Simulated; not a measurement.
## Finding the fault: amorphous SiO1.8 (140 atoms)

Program: an electronic-structure code. The cell: 50 Si and 90 O.

input.yaml

```yaml
crystal:
  lattice:
    - [13.0955, 0.0, 0.0]
    - [0.0, 13.0955, 0.0]
    - [0.0, 0.0, 13.0955]
  atoms:
    - { symbol: Si, position: [0.99887, 0.79146, 0.74543] }
    - { symbol: Si, position: [0.12739, 0.83423, 0.97283] }
    - { symbol: Si, position: [0.42231, 0.40978, 0.40101] }
    - { symbol: Si, position: [0.11593, 0.38853, 0.46769] }
    - { symbol: Si, position: [0.60551, 0.86112, 0.87208] }
    - { symbol: Si, position: [0.0045, 0.93683, 0.3987] }
    - { symbol: Si, position: [0.29747, 0.71576, 0.84245] }
    - { symbol: Si, position: [0.38289, 0.04269, 0.5383] }
    - { symbol: Si, position: [0.39166, 0.7503, 0.207] }
    - { symbol: Si, position: [0.86172, 0.52148, 0.24258] }
    - { symbol: Si, position: [0.52788, 0.419, 0.16983] }
    - { symbol: Si, position: [0.60782, 0.19343, 0.19334] }
    - { symbol: Si, position: [0.00997, 0.16414, 0.44266] }
    - { symbol: Si, position: [0.575, 0.97968, 0.06918] }
    - { symbol: Si, position: [0.1058, 0.60822, 0.46157] }
    - { symbol: Si, position: [0.41102, 0.96772, 0.31608] }
    - { symbol: Si, position: [0.21771, 0.16305, 0.66179] }
    - { symbol: Si, position: [0.27202, 0.55027, 0.90396] }
    [... 116 atom lines left out ...]
    - { symbol: O, position: [0.93553, 0.76886, 0.63477] }
    - { symbol: O, position: [0.56669, 0.88214, 0.75546] }
    - { symbol: O, position: [0.77786, 0.103, 0.6193] }
    - { symbol: O, position: [0.8819, 0.17136, 0.4504] }
    - { symbol: O, position: [0.07809, 0.689, 0.74138] }
    - { symbol: O, position: [0.59547, 0.96463, 0.94492] }
kpoints:
  mp_grid: { grid: [1, 1, 1] }
hamiltonian:
  xc: pbe
scf:
  occupations: { method: gaussian, width: 0.05 }
  max_iter: 60
output:
  forces: true
basis:
  ecutwfc: "20 eV"
```

The run is started by

```
$ dft run input.yaml --threads 8 --pin off --max-ram 15872MiB --backend cpu --events-out ev --progress --plain --runs-dir out
```

Numbers of over 12 decimals in the logs are rounded to 6 here.

What it wrote:

```text
Warning: basis.ecutwfc = 20 eV is below the records' recommended 420 eV, and the density's cutoff is lower with it unless basis.ecutrho_ratio is high enough to keep the records' density cutoff: compare with a run at a higher cutoff
Engine: dft, x86_64-unknown-linux-gnu
Pseudopotentials: kind: paw
Pseudopotential: Si, paw, valence charge 4, recommended cutoff 420 eV (normal), Si.paw
Pseudopotential: O, paw, valence charge 6, recommended cutoff 420 eV (normal), O.paw
[... 5 lines on functional and potentials left out ...]
Crystal: 140 atoms, lattice volume = 2245.775 Å³
Basis set: ecut = 20 eV, 461 PW (Γ), exchange–correlation on 40×40×40 points (8 copies of the dense FFT grid, shifted against one another)
Bands: 461, of which v1, the nominal top of the filled ones, is band 370 counted from 1 (369 counted from 0)
Symmetry: 1 space group operations
Space group: P1 (ITA 1), of the structure as read, at distance tolerance 1.3e-4 Å
k-points: 1
[... 5 lines on functional and potentials left out ...]
Initial density: superposition of atomic densities (neutral atoms: chi_scale 0, normalization atom), corrected by the library's trained network
Initial wavefunctions: pseudopotential atomic-orbital guess
Functional: x = pbe(κ = 0.804, μ = 0.219515), c = pbe(β = 0.066725)
SCF iter   1: F=—  HF=-73713.539073 eV  |F-HF|=—  |Δ(HF+E_count)|=         —  Δρ=7.11e-1  dr2=1.99e4  ethr=1.77e-3  ⟨swp⟩=1.0  Hψ=461  notcnv=0
preconditioner: auto → LDOS  [metal: Δε(μ)=0.005 eV  Ē_g=12.557 eV  σ=0.050 eV  W_gap=0.06  n_scr=460 (ndim 8)  ℏωp=21.1 eV  f_vac=0.365  D(μ)=51.31/eV (n_scr^D=304)  β→1.0]
SCF iter   2: F=—  HF=-61356.417113 eV  |F-HF|=—  |Δ(HF+E_count)|=    1.24e4  Δρ=1.16e-1  dr2=2.09e3  ethr=1.77e-3  ⟨swp⟩=1.0  Hψ=461  notcnv=0
SCF iter   3: F=—  HF=-60209.637036 eV  |F-HF|=—  |Δ(HF+E_count)|=    1.15e3  Δρ=4.39e-2  dr2=4.40e2  ethr=1.77e-3  ⟨swp⟩=1.0  Hψ=461  notcnv=0
SCF iter   4: F=—  HF=-59967.600080 eV  |F-HF|=—  |Δ(HF+E_count)|=    2.42e2  Δρ=1.67e-2  dr2=5.02e1  ethr=1.77e-3  ⟨swp⟩=1.0  Hψ=461  notcnv=0
SCF iter   5: F=—  HF=-59944.607473 eV  |F-HF|=—  |Δ(HF+E_count)|=    2.30e1  Δρ=7.35e-3  dr2=8.67e0  ethr=1.77e-3  ⟨swp⟩=1.0  Hψ=461  notcnv=0
SCF iter   6: F=—  HF=-59941.707716 eV  |F-HF|=—  |Δ(HF+E_count)|=    2.90e0  Δρ=2.44e-3  dr2=4.71e-1  ethr=1.17e-3  ⟨swp⟩=2.0  Hψ=520  notcnv=0
SCF iter   7: F=—  HF=-59941.525131 eV  |F-HF|=—  |Δ(HF+E_count)|=   1.83e-1  Δρ=1.32e-3  dr2=4.29e-1  ethr=6.37e-5  ⟨swp⟩=1.0  Hψ=461  notcnv=0
SCF iter   8: F=—  HF=-59941.449956 eV  |F-HF|=—  |Δ(HF+E_count)|=   7.52e-2  Δρ=4.66e-4  dr2=5.09e-2  ethr=5.80e-5  ⟨swp⟩=2.0  Hψ=505  notcnv=0
SCF iter   9: F=—  HF=-59941.438803 eV  |F-HF|=—  |Δ(HF+E_count)|=   1.12e-2  Δρ=1.28e-4  dr2=3.39e-3  ethr=6.88e-6  ⟨swp⟩=3.0  Hψ=825  notcnv=0
SCF iter  10: F=—  HF=-59941.438249 eV  |F-HF|=—  |Δ(HF+E_count)|=   5.53e-4  Δρ=4.31e-5  dr2=2.98e-4  ethr=4.58e-7  ⟨swp⟩=2.0  Hψ=629  notcnv=0
SCF iter  11: F=—  HF=-59942.069056 eV  |F-HF|=—  |Δ(HF+E_count)|=   6.31e-1  Δρ=9.14e-5  dr2=8.82e-4  ethr=4.02e-8  ⟨swp⟩=1.0  Hψ=461  notcnv=0
SCF iter  12: F=—  HF=-59942.068934 eV  |F-HF|=—  |Δ(HF+E_count)|=   1.21e-4  Δρ=6.95e-5  dr2=4.45e-4  ethr=4.02e-8  ⟨swp⟩=2.0  Hψ=422  notcnv=0
SCF iter  13: F=—  HF=-59942.068828 eV  |F-HF|=—  |Δ(HF+E_count)|=   1.06e-4  Δρ=2.80e-5  dr2=1.28e-4  ethr=4.02e-8  ⟨swp⟩=2.0  Hψ=486  notcnv=0
SCF iter  14: F=—  HF=-59942.068807 eV  |F-HF|=—  |Δ(HF+E_count)|=   2.16e-5  Δρ=1.01e-5  dr2=8.98e-6  ethr=1.73e-8  ⟨swp⟩=2.0  Hψ=445  notcnv=0
SCF iter  15: F=-59942.068805 eV  HF=-59942.068805 eV  |F-HF|=2.00e-7  |Δ(HF+E_count)|=   1.81e-6  Δρ=1.78e-6  dr2=2.73e-7  ethr=1.35e-10  ⟨swp⟩=1.0  Hψ=1107  notcnv=0
SCF 1 converged in 15 iterations: F = -59942.068805 eV  dr2 = 2.73e-7
[...]
SCF converged after 15 iterations
Free energy (F): -59942.068805 eV
Harris-Foulkes:  -59942.068805 eV  (|F-HF|=2.00e-7)
Internal energy: -59942.068171 eV  (E = F + TS)
E sigma→0 (E₀):  -59942.068488 eV
Entropy (-TS):   -0.000633 eV (-0.005 meV/atom)
Fermi energy:    34.855670 eV
--- Per-component energies (eV) ---
  E_band       = -3504.886446
  E_kinetic    = 9000.290570
  E_local      = -15040.871165  (includes V_loc(G=0)·N_el)
  E_nonlocal   = 1977.692605
  E_hartree    = 4793.428618
  E_xc         = -7867.724939
  E_vxc        = -8899.430955  (∫ρ·V_xc dr)
  E_paw        = -37139.267280  (= ΣΔE_a)
  E_vpaw       = -194.060766  (= ΣTr[D̂ρ^β])
  E_aug_tail   = 64.632412  (compensation charges beyond the density's cutoff)
  E_ewald      = -15730.248993
  E_smearing   = -0.000633  (= −TS)
  E_closure    = 0.000000  (closes the sum)
  Σ components = -59942.068805   (vs F -59942.068805, Δ=0.00e0)
--- Forces (eV/Å), atoms counted from 1 ---
  atom   1  Si   -30.40625803    -0.49081351   -19.98124413
  atom   2  Si   -26.00522976     7.82957896    75.08422886
  atom   3  Si   -26.17926901   -51.94812586    54.96714702
  atom   4  Si     9.84708267   -97.20273415    33.54355372
  atom   5  Si   -15.95522152   -35.00420326   -15.99830012
  atom   6  Si   -11.64150733   -31.62892976   -35.57578332
  atom   7  Si    19.29521509   -10.96043826    11.74697255
  atom   8  Si    17.00637695     1.62625502   -16.43524275
  atom   9  Si    13.19104338   -25.71790621   -14.64525299
  atom  10  Si     6.59378982    21.00282566   -57.88653060
  atom  11  Si   -12.91966878   -18.94196322     7.72336968
  atom  12  Si   -30.70810137   -10.80716611    46.42882324
  atom  13  Si    18.36506216    -9.54717109    47.05649200
  atom  14  Si    11.74261216    57.93421668    21.58921534
[...]
atom 139  O    -64.22885636   -69.12640101    59.47017707
  atom 140  O     42.36009045   131.54961995   -95.04060066
  max |Σ_I F_I| component: 1.48e-1 eV/Å
```

The job ended after 1.4 s (8 threads of Intel Xeon Platinum 8488C (Sapphire Rapids), shared host; peak memory 0.44 GiB).

In the SCF lines HF is the Harris–Foulkes energy and dr2 the Hartree energy of the density residual, in eV; the loop may stop once dr2 is under the threshold and the program's other checks hold. Hψ counts applications of the Hamiltonian.

Against a sound run (Kohn-Sham DFT, PBE, PAW (set soft_2), plane waves):

- r.m.s. difference of force components: 58830 meV/Å
- longest difference of force vectors: 205500 meV/Å
- force difference over r.m.s. force: 3226 %

**Question.** What is wrong with this input, and how is it mended?

A cutoff far too low: basis.ecutwfc = "20 eV".

The fix is to take out basis.ecutwfc.

The run converged all the same, so the exit status doesn't show the fault.

[Logs are printed without paths, hosts, clocks, repeated set-up lines and the standing remarks that a program may print on its own settings, such as how far it seeks lower states.]

[Hosts, paths, dates, database ids (printed as entryN), source tags and the programs' standing remarks are cut or masked in the printed files.]
